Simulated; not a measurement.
# Amorphous As2Se3: valence band and core levels, part 5 of 6

Wanted: XPS lines and valence band of amorphous As2Se3, from a random start taken through short hot and cool dynamics.

DFT, PBEsol, plane-wave PAW, scalar-relativistic; PAW set soft_1.

So far. Step 5 (Dynamics at 300 K): Beyond half the shortest lattice vector, 4.7 Å, g(r) counts periodic images.

## 7. Valence states

First the ground state, then the DOS by atom and shell, which the cross sections turn into spectra.

Input file input.yaml:

```yaml
crystal:
  lattice:
    - [9.4267787381, 0.0, 0.0]
    - [0.0, 9.4267787381, 0.0]
    - [0.0, 0.0, 9.4267787381]
  atoms:
    - { symbol: As, position: [0.5392002725, 0.4998525105, 0.2657348579] }
    - { symbol: As, position: [0.4264990073, 1.0738296273, 0.7611943006] }
    - { symbol: As, position: [0.5341450408, 0.5117110525, 0.6514490612] }
    - { symbol: As, position: [0.1542453315, 0.1777562398, 0.7320253693] }
    - { symbol: As, position: [0.9450438084, 0.3989891099, 0.2077212902] }
    - { symbol: As, position: [0.1366377923, 0.1861381364, 0.4636822605] }
    - { symbol: As, position: [0.9248220408, 0.5749020716, -0.2253214591] }
    - { symbol: As, position: [0.9560053989, 0.5653786372, 0.5077168717] }
    - { symbol: As, position: [1.194064127, 0.4316464765, 0.8030831024] }
    - { symbol: As, position: [0.6741048728, 0.2052760279, 1.0167882343] }
    - { symbol: As, position: [0.8748208049, 1.1427040334, 1.1895819585] }
    - { symbol: As, position: [0.6000490785, 0.7406183209, 0.3639743144] }
    - { symbol: Se, position: [0.4421707436, 0.4154483342, 0.8727292207] }
    - { symbol: Se, position: [0.9362548498, 0.8227360244, 0.4564217515] }
    - { symbol: Se, position: [0.4207639023, 0.0757316105, 0.5056515905] }
    - { symbol: Se, position: [0.4249388382, 0.838466207, 0.8247110667] }
    - { symbol: Se, position: [1.1049636799, 0.8423454043, 0.0402297842] }
    - { symbol: Se, position: [0.0896282086, 1.0918640552, 0.0569827801] }
    - { symbol: Se, position: [1.0473669558, 0.7977789569, 0.7968614151] }
    - { symbol: Se, position: [0.8232686416, 0.7834788888, 0.2328241626] }
    - { symbol: Se, position: [0.1515671369, 0.4510553416, 0.062396853] }
    - { symbol: Se, position: [0.6934182107, 0.6921718204, 0.7370514824] }
    - { symbol: Se, position: [0.8740270028, 0.1799050361, 0.4996361747] }
    - { symbol: Se, position: [0.2027203405, 0.9306171737, 0.4509956106] }
    - { symbol: Se, position: [0.4892099162, 0.1291170471, 0.1471236605] }
    - { symbol: Se, position: [0.1926912771, 0.4997923914, 0.4526014068] }
    - { symbol: Se, position: [0.8982946587, 0.1820941171, -0.2398366866] }
    - { symbol: Se, position: [0.344295583, 0.6846624583, 0.6170581636] }
    - { symbol: Se, position: [0.4364773809, 0.7093729771, 0.1730521777] }
    - { symbol: Se, position: [0.7260857743, 0.4796398263, 0.0800083182] }
kpoints:
  mp_grid: { grid: [2, 2, 2] }
scf:
  occupations: { method: fermi_dirac, width: 0.03 }
  n_extra_bands: 40
hamiltonian:
  xc: pbesol
  pseudopotentials: { kind: paw, paw: { folder: soft_1 }, xc_functional: pbe }
output:
  forces: true
  stress: true
  dos:
    projected:
      site_lists:
        As: [0, 1, 2, 3, 4, 5, 6, 7, 8, 9, 10, 11]
        Se: [12, 13, 14, 15, 16, 17, 18, 19, 20, 21, 22, 23, 24, 25, 26, 27, 28, 29]
    de: 0.05
    e_range: [-30, 12]
    method: { smearing: { sigma: 0.15, scheme: gaussian } }
  write_density: true
  write_potential: true
  elf: true
  volumetric_format: npy
```

On the command line:

```bash
dft run input.yaml --threads 8 --pin off --max-ram 23552MiB --backend cpu --events-out ev --progress --plain --runs-dir out
```

Numbers of over 12 decimals in the logs are rounded to 6 here.

What it wrote:

```text
[...]
Crystal: 30 atoms, lattice volume = 837.703 Å³
Basis set: ecut = 420 eV, 16375 PW (Γ), exchange–correlation on 128×128×128 points (8 copies of the dense FFT grid, shifted against one another)
Bands: 274, of which v1, the nominal top of the filled ones, is band 234 counted from 1 (233 counted from 0)
Symmetry: 1 space group operations
[...]
k-points: 8
[...]
SCF iter   1: F=—  HF=-155397.324854 eV  |F-HF|=—  |Δ(HF+E_count)|=         —  Δρ=3.65e-2  dr2=5.14e1  ethr=3.10e-3  ⟨swp⟩=6.0  Hψ=7851  notcnv=0
[...]
SCF iter  13: F=-155389.168033 eV  HF=-155389.168033 eV  |F-HF|=1.14e-9  |Δ(HF+E_count)|=   3.99e-7  Δρ=1.91e-6  dr2=9.51e-8  ethr=2.14e-11  ⟨swp⟩=13.2  Hψ=18712  notcnv=0
SCF 1 converged in 13 iterations: F = -155389.168033 eV  dr2 = 9.51e-8
[...]
SCF converged after 13 iterations
Free energy (F): -155389.168033 eV
[...]
Internal energy: -155389.164853 eV  (E = F + TS)
E sigma→0 (E₀):  -155389.166443 eV
Entropy (-TS):   -0.003181 eV (-0.106 meV/atom)
Fermi energy:    6.319192 eV
[...]
--- Forces (eV/Å), atoms counted from 1 ---
  atom   1  As    -0.01385232     0.02230697    -0.00868976
  atom   2  As     0.03253180    -0.01088628    -0.03135507
  atom   3  As     0.02590132     0.02635015    -0.00254937
  atom   4  As    -0.04120244     0.04153108     0.01392303
  atom   5  As    -0.00322007    -0.00879524    -0.01905663
  atom   6  As    -0.01734546     0.03638947     0.00964922
  atom   7  As    -0.02938610     0.00344938     0.01231649
  atom   8  As    -0.02115248    -0.00601657     0.00521954
  atom   9  As     0.00358487    -0.04242835    -0.02466908
  atom  10  As     0.01725197    -0.02796148     0.03424589
  atom  11  As    -0.00976543     0.02107590    -0.02568691
  atom  12  As     0.00278602     0.00598130    -0.00264266
  atom  13  Se    -0.01046571    -0.01885999     0.02107654
  atom  14  Se     0.01581190     0.00593180    -0.01181458
  atom  15  Se     0.00852236     0.00665481     0.02490127
  atom  16  Se    -0.01690051     0.00484378    -0.00179717
  atom  17  Se     0.00141649    -0.01748106    -0.00091997
  atom  18  Se    -0.01414689     0.01022492     0.00719739
  atom  19  Se     0.02213206     0.01197032    -0.02271614
  atom  20  Se    -0.01245522    -0.00873655     0.00845359
  atom  21  Se    -0.00890584     0.00075811     0.01348444
  atom  22  Se     0.01034118    -0.02193133    -0.01221447
  atom  23  Se     0.01356464    -0.00005782     0.00712358
  atom  24  Se    -0.00619045    -0.04324769     0.01240530
  atom  25  Se    -0.00027820    -0.00027744    -0.02577379
  atom  26  Se     0.01620923     0.01038147     0.00458805
  atom  27  Se     0.02740223    -0.00427420    -0.00214491
  atom  28  Se     0.00069136     0.00670605    -0.00418445
  atom  29  Se     0.00617503    -0.01391186     0.01039641
  atom  30  Se     0.00096301     0.01033155     0.01123003
  max |Σ_I F_I| component: 2.12e-5 eV/Å
--- Stress (GPa, compression-positive) ---
       -0.359077      -0.195032      -0.126779
       -0.195032      -0.103900      -0.395513
       -0.126779      -0.395513      -0.564206
  P = ⅓ Tr σ = -0.3424 GPa (-3.424 kbar)
--- Band table (eV; the first three rows and the last of 8) ---
  k-point 0: bands = [... 230 lower, 5.6719, 5.8532, 5.9642, 6.1598, 6.7133, 6.9567, 7.3429, 7.4772, ... 36 higher]
  k-point 1: bands = [... 230 lower, 5.7055, 5.8119, 5.8763, 5.9478, 6.6160, 6.9357, 7.0815, 7.3853, ... 36 higher]
  k-point 2: bands = [... 230 lower, 5.5914, 5.7444, 5.8552, 6.0630, 6.6235, 7.0244, 7.2650, 7.4242, ... 36 higher]
  k-point 7: bands = [... 230 lower, 5.6135, 5.7852, 5.9121, 6.2252, 6.7720, 6.7893, 7.0241, 7.1631, ... 36 higher]
```

Elapsed: 45 s, on 8 threads of Arm Neoverse V1, shared host; peak memory 7 GiB.

A gap read on the k-mesh alone can miss the band edges.

Numbers from this step:

```yaml
pressure: -0.3424 GPa
gap_on_the_k_mesh: 0.1827 eV
zero_of_energy: valence-band maximum
share_of_occupied_states_in_no_projected_shell: 0.0084 of the occupied states in the window
```

The DOS has structure finer than the step of the table below, so its rows give means over 1 eV, whole bins alone (the curve runs from -17.4 to 5.42 eV). Peaks (eV: height): total -3.1: 22.0, -1.7: 23.0, 2.5: 23.5, 3.2: 23.2; Se 4p -4.9: 12.4, -1.1: 16.9, 1.5: 10.4, 2.5: 10.6; As 4p -3.1: 7.70, 3.2: 11.8; Se 4s -14.9: 8.07, -13.9: 7.98, -13.5: 8.31, -12.5: 8.45; As 4s -14.9: 2.69, -10.3: 4.72, -9.6: 7.50, -8.5: 5.22.

DOS against E, zero at the valence-band maximum; means over each step; values in states/eV/cell:

```csv
E (eV),total,Se 4p,As 4p,Se 4s,As 4s
-16,0.182,0.00776,0.00671,0.132,0.0349
-15,9.55,0.638,0.609,6.39,1.89
-14,10.0,0.603,0.914,6.65,1.82
-13,9.73,0.547,0.828,6.69,1.64
-12,7.74,0.568,0.582,4.97,1.60
-11,5.34,0.513,0.438,2.06,2.31
-10,9.82,1.20,0.654,2.82,5.12
-9,5.68,0.795,0.344,1.30,3.23
-8,1.94,0.259,0.128,0.384,1.16
-7,0,0,0,0,0
-6,4.43,2.82,1.42,0.101,0.0440
-5,18.0,10.8,6.20,0.504,0.290
-4,18.1,10.8,6.09,0.592,0.458
-3,20.5,11.8,7.20,0.611,0.696
-2,20.5,13.5,5.43,0.450,0.816
-1,20.7,15.5,3.76,0.328,0.702
0,7.05,5.01,1.50,0.128,0.258
1,13.2,6.66,5.03,0.495,0.447
2,20.2,9.35,8.53,0.500,0.494
3,21.7,8.50,10.5,0.421,0.456
4,12.9,4.17,6.81,0.192,0.238
```

This run's widths, added to any smearing of the DOS itself: Gaussian 0.45 eV, Lorentzian 0.2 eV plus 0.03 an eV of depth. The intensity by binding energy, zero at the valence-band maximum; values in % of the maximum within 13 eV:

```
binding energy (eV)  21.2 eV  150 eV  1486.7 eV  5414.7 eV
                 -1     2.71    3.02       2.95       2.36
                  0     28.3    28.2       28.2       21.0
                  1     98.3    97.7       97.9       72.8
                  2     91.9    95.3       94.5       71.6
                  3     91.0    97.1       95.7       72.9
                  4     79.8    84.1       83.1       62.9
                  5     76.7    79.2       78.7       58.5
                  6     20.9    22.7       22.3       17.2
                  7     3.35    6.76       5.98       6.38
                  8     3.33    19.6       15.8       21.3
                  9     6.13    49.6       39.4       55.0
                 10     7.77    75.3       59.5       84.0
                 11        -    55.2       43.5       62.0
                 12        -    70.6       55.5       80.5
                 13        -    87.6       68.8        100
                 14        -    88.6       69.6        101
                 15        -    76.3       59.8       87.5
                 16        -    16.0       12.6       18.4
                 17        -    4.95       3.91       5.62
```

Maxima picked by a test of local sharpness, so broad peaks and shoulders can be missing; peaks within 0.45 eV of a curve's cut are left out. Valence peaks, by row:

```csv
photon energy (eV),binding energy (eV),height (% of the maximum within 13 eV),main shell,its share (%)
21.2,9.756,8.308,Se 4p,75.75
21.2,4.706,79.57,Se 4p,73.71
21.2,2.956,91.09,Se 4p,72.86
21.2,1.206,100,Se 4p,85.62
150,13.91,88.73,Se 4s,75.27
150,9.806,76.77,As 4s,54.24
150,4.606,83.16,Se 4p,60.29
150,2.956,97.21,Se 4p,58.4
150,1.306,100,Se 4p,72.69
1487,9.806,60.76,As 4s,52.17
1487,4.606,82.35,Se 4p,63.31
1487,2.956,95.82,Se 4p,61.61
1487,1.256,100,Se 4p,75.92
5415,13.91,101.4,Se 4s,77.98
5415,9.856,85.58,As 4s,55.4
5415,2.956,73,Se 4p,54.92
5415,1.506,74.62,Se 4p,67.29
```

Shapes are the site's partial DOS without matrix elements, which overweights lines from ligand s bands. Intensity against emission energy less the core level's binding energy, zero at the valence-band maximum; read off at these points; 7 of 10 lines; values in % of the unpolarised maximum:

```csv
emission energy less the core level's binding energy (eV),As K-beta valence,"As K-beta valence, E along x","As K-beta valence, E along y","As K-beta valence, E along z",As L3-N1,Se K-beta valence,"Se K-beta valence, E along x"
-17.0,3.91,4.04,4.05,3.66,6.99,2.73,2.68
-16.0,6.34,6.55,6.65,5.84,16.5,3.93,3.82
-15.0,10.2,11.0,10.5,9.27,38.1,5.61,5.49
-14.0,13.4,15.6,12.9,11.8,47.4,6.91,7.00
-13.0,14.4,17.3,13.3,12.5,48.1,7.82,8.26
-12.0,13.9,15.9,13.2,12.8,53.3,8.83,9.58
-11.0,13.8,14.5,13.5,13.4,72.4,10.4,11.3
-10.0,14.4,14.5,14.2,14.6,98.5,12.6,13.3
-9.0,15.1,14.7,15.0,15.6,84.0,14.4,15.1
-8.0,17.5,17.3,17.3,17.9,43.4,17.3,17.9
-7.0,26.3,27.1,25.7,26.2,15.5,25.8,26.3
-6.0,49.1,51.6,47.7,48.1,10.2,45.8,46.5
-5.0,79.0,81.2,78.7,77.0,12.1,71.1,71.3
-4.0,95.8,94.5,97.1,95.8,15.5,87.1,87.8
-3.7,98.3,95.5,99.9,99.7,16.6,90.4,91.3
-3.3,100.0,94.4,102,104,18.4,93.9,94.7
-3.2,100.0,93.6,102,104,18.8,94.7,95.3
-3.0,99.5,91.5,102,105,19.6,96.1,96.2
-2.0,86.8,72.2,90.0,98.1,21.2,100.0,95.3
-1.0,63.8,49.9,66.6,75.0,17.8,90.1,82.0
0.0,37.7,29.5,39.3,44.4,8.48,58.5,52.7
1.0,19.4,15.7,20.2,22.5,3.05,30.0,27.3
```

Recipe: projected DOS times atomic cross section and asymmetry factor (unpolarised light, 90° from the beam), occupied states only, Fermi edge at 300 K, a Lorentzian width of 0.2 eV growing by 0.03 eV per eV of binding energy, and a resolution of 0.45 eV. Curves are cut 10 eV under the photon energy, above any shell that the free atom's threshold puts out of reach, or at the lower edge of the window: 10.8 eV at 21.2 eV, 17.4 eV at 150 eV, 17.4 eV at 1486.7 eV and 17.4 eV at 5414.7 eV. Matrix elements of the solid and inelastic losses aren't modelled, nor non-dipole terms, which matter above 3 keV.

Share of each shell in the spectrum's area (%), by photon energy:

| shell | 21.2 eV | 150 eV | 1486.7 eV | 5414.7 eV |
| --- | --- | --- | --- | --- |
| As 4s | 0.0 | 19.0 | 16.3 | 23.1 |
| As 4p | 21.9 | 12.8 | 14.2 | 8.6 |
| Se 4s | 0.0 | 34.5 | 30.0 | 43.2 |
| Se 4p | 78.0 | 33.7 | 39.5 | 25.1 |

The largest force component on a free atom is 0.043 eV/Å, a little over the usual target of 0.03 eV/Å.

## 8. Z+1 stand-in on atom 1

System of this step: As11Se19. The cell holds 30 atoms: 19 Se and 11 As. Cell: a = 9.427 Å, b = 9.427 Å, c = 9.427 Å, α = 90.0°, β = 90.0°, γ = 90.0°.

An atom with a screened core hole acts much like the next element, so total energies with that element on different sites give core-level shifts.

Changes to input.yaml since step 7:

```diff
@@ -6,3 +6,3 @@
   atoms:
-    - { symbol: As, position: [0.5392002725, 0.4998525105, 0.2657348579] }
+    - { symbol: Se, position: [0.5392002725, 0.4998525105, 0.2657348579] }
     - { symbol: As, position: [0.4264990073, 1.0738296273, 0.7611943006] }
@@ -40,3 +40,3 @@
   occupations: { method: fermi_dirac, width: 0.03 }
-  n_extra_bands: 40
+  n_extra_bands: 25
 hamiltonian:
@@ -47,13 +47 @@
   stress: true
-  dos:
-    projected:
-      site_lists:
-        As: [0, 1, 2, 3, 4, 5, 6, 7, 8, 9, 10, 11]
-        Se: [12, 13, 14, 15, 16, 17, 18, 19, 20, 21, 22, 23, 24, 25, 26, 27, 28, 29]
-    de: 0.05
-    e_range: [-30, 12]
-    method: { smearing: { sigma: 0.15, scheme: gaussian } }
-  write_density: true
-  write_potential: true
-  elf: true
-  volumetric_format: npy
```

What it wrote:

```text
[...]
Crystal: 30 atoms, lattice volume = 837.703 Å³
Basis set: ecut = 420 eV, 16375 PW (Γ), exchange–correlation on 128×128×128 points (8 copies of the dense FFT grid, shifted against one another)
Bands: 260, of which v1, the nominal top of the filled ones, is band 235 counted from 1 (234 counted from 0)
Symmetry: 1 space group operations
[...]
k-points: 8
[...]
SCF iter   1: F=—  HF=-156008.666514 eV  |F-HF|=—  |Δ(HF+E_count)|=         —  Δρ=3.70e-2  dr2=5.44e1  ethr=3.10e-3  ⟨swp⟩=6.0  Hψ=7730  notcnv=0
[...]
SCF iter  17: F=-155999.420316 eV  HF=-155999.420316 eV  |F-HF|=1.34e-8  |Δ(HF+E_count)|=   6.90e-9  Δρ=1.66e-6  dr2=3.58e-8  ethr=2.13e-11  ⟨swp⟩=4.0  Hψ=7396  notcnv=0
SCF 1 converged in 17 iterations: F = -155999.420316 eV  dr2 = 3.58e-8
[...]
SCF converged after 17 iterations
Free energy (F): -155999.420316 eV
[...]
Internal energy: -155999.388692 eV  (E = F + TS)
E sigma→0 (E₀):  -155999.404504 eV
Entropy (-TS):   -0.031624 eV (-1.054 meV/atom)
Fermi energy:    6.591335 eV
[...]
--- Forces (eV/Å), atoms counted from 1 ---
  atom   1  Se    -0.62472912     0.17290140     0.42823888
  atom   2  As     0.07628272     0.18045332     0.02385432
  atom   3  As     0.05080125    -0.03417899     0.01757325
  atom   4  As     0.01286872    -0.05616415     0.07196292
  atom   5  As    -0.08785875    -0.12466438    -0.12314759
  atom   6  As    -0.14383766     0.07457887    -0.06798956
  atom   7  As    -0.09870580    -0.11141542     0.06428154
  atom   8  As    -0.02392791    -0.03477748     0.01587135
  atom   9  As    -0.05671748    -0.02440774     0.01860112
  atom  10  As     0.14907561     0.05015367    -0.06216035
  atom  11  As     0.00283533     0.03284708     0.04447082
  atom  12  As     0.25764500     0.12893810     0.06594468
  atom  13  Se     0.01685047    -0.03738147     0.00487752
  atom  14  Se     0.03372543     0.01428735     0.11426369
  atom  15  Se     0.11863774    -0.14504196    -0.04201971
  atom  16  Se    -0.00404850    -0.09328661    -0.02071085
  atom  17  Se    -0.02170765    -0.03383530     0.07221007
  atom  18  Se     0.02826031     0.06836934    -0.04680155
  atom  19  Se     0.02541644     0.01283699    -0.04174444
  atom  20  Se    -0.30771079    -0.06962928    -0.01123395
  atom  21  Se     0.13394005     0.01189800    -0.05623331
  atom  22  Se     0.01547767     0.02295221    -0.01054567
  atom  23  Se     0.11488682     0.02329532    -0.06594073
  atom  24  Se     0.04030216     0.01974176     0.00981370
  atom  25  Se    -0.12783393    -0.06966065     0.06928580
  atom  26  Se     0.05264245     0.02294184    -0.03176809
  atom  27  Se    -0.12837201     0.07174186     0.14395620
  atom  28  Se     0.02087505     0.07610045     0.02150774
  atom  29  Se    -0.19640650     0.01479371    -0.10097450
  atom  30  Se     0.67135434    -0.16440597    -0.50544000
  max |Σ_I F_I| component: 2.15e-5 eV/Å
--- Stress (GPa, compression-positive) ---
        0.065050      -0.301362      -0.341879
       -0.301362      -0.239049      -0.338239
       -0.341879      -0.338239      -0.339281
  P = ⅓ Tr σ = -0.1711 GPa (-1.711 kbar)
```

Run time: 30 s. Hardware: 8 threads; peak memory 7 GiB.

This step gave:

```yaml
free_energy: -155999.4203 eV
energy_at_zero_smearing: -155999.4045 eV
smearing_term_ts: 0.03162 eV
fermi_energy: 6.591 eV
pressure: -0.1711 GPa
```

Forces of up to 0.86 eV/Å remain, so this geometry is not at rest at this level.

## 9. Z+1 stand-in on atom 2

System of this step: As11Se19. The cell holds 30 atoms: 11 As and 19 Se. Cell: a = 9.427 Å, b = 9.427 Å, c = 9.427 Å, α = 90.0°, β = 90.0°, γ = 90.0°.

The same swap on atom 2.

Changes to input.yaml since step 8:

```diff
@@ -6,4 +6,4 @@
   atoms:
-    - { symbol: Se, position: [0.5392002725, 0.4998525105, 0.2657348579] }
-    - { symbol: As, position: [0.4264990073, 1.0738296273, 0.7611943006] }
+    - { symbol: As, position: [0.5392002725, 0.4998525105, 0.2657348579] }
+    - { symbol: Se, position: [0.4264990073, 1.0738296273, 0.7611943006] }
     - { symbol: As, position: [0.5341450408, 0.5117110525, 0.6514490612] }
```

What it wrote:

```text
[...]
Crystal: 30 atoms, lattice volume = 837.703 Å³
Basis set: ecut = 420 eV, 16375 PW (Γ), exchange–correlation on 128×128×128 points (8 copies of the dense FFT grid, shifted against one another)
Bands: 260, of which v1, the nominal top of the filled ones, is band 235 counted from 1 (234 counted from 0)
Symmetry: 1 space group operations
[...]
k-points: 8
[...]
atom  27  Se    -0.21344331     0.19205066     0.02325148
  atom  28  Se    -0.10703727     0.02910345    -0.03190740
  atom  29  Se    -0.02258633    -0.00508544    -0.01356458
  atom  30  Se     0.00132617    -0.00038538     0.00936255
  max |Σ_I F_I| component: 4.73e-5 eV/Å
--- Stress (GPa, compression-positive) ---
        0.330229      -0.454733      -0.080350
       -0.454733      -0.103043      -0.484736
       -0.080350      -0.484736      -0.635529
  P = ⅓ Tr σ = -0.1361 GPa (-1.361 kbar)
[key lines of the parts left out:]
SCF converged after 17 iterations
Free energy (F): -155999.987717 eV
Fermi energy:    6.354820 eV
```

Elapsed: 29 s, on 8 threads; peak memory 7 GiB.

This step gave:

```
free energy             : -155999.9877 eV
energy at zero smearing : -155999.9761 eV
smearing term TS        : 0.02321 eV
Fermi energy            : 6.355 eV
pressure                : -0.1361 GPa
```

The run ends at a pressure of -0.14 GPa, with forces up to 0.61 eV/Å.

[end of part 5 of 6]

[Logs are printed without paths, hosts, clocks, repeated set-up lines and the standing remarks that a program may print on its own settings, such as how far it seeks lower states.]

[Hosts, paths, dates, database ids (printed as entryN), source tags and the programs' standing remarks are cut or masked in the printed files.]

[Maps of the electrostatic potential energy from the program leave out the sawtooth potential of an applied field or a dipole correction, so their vacuum need not be flat; work functions include it.]
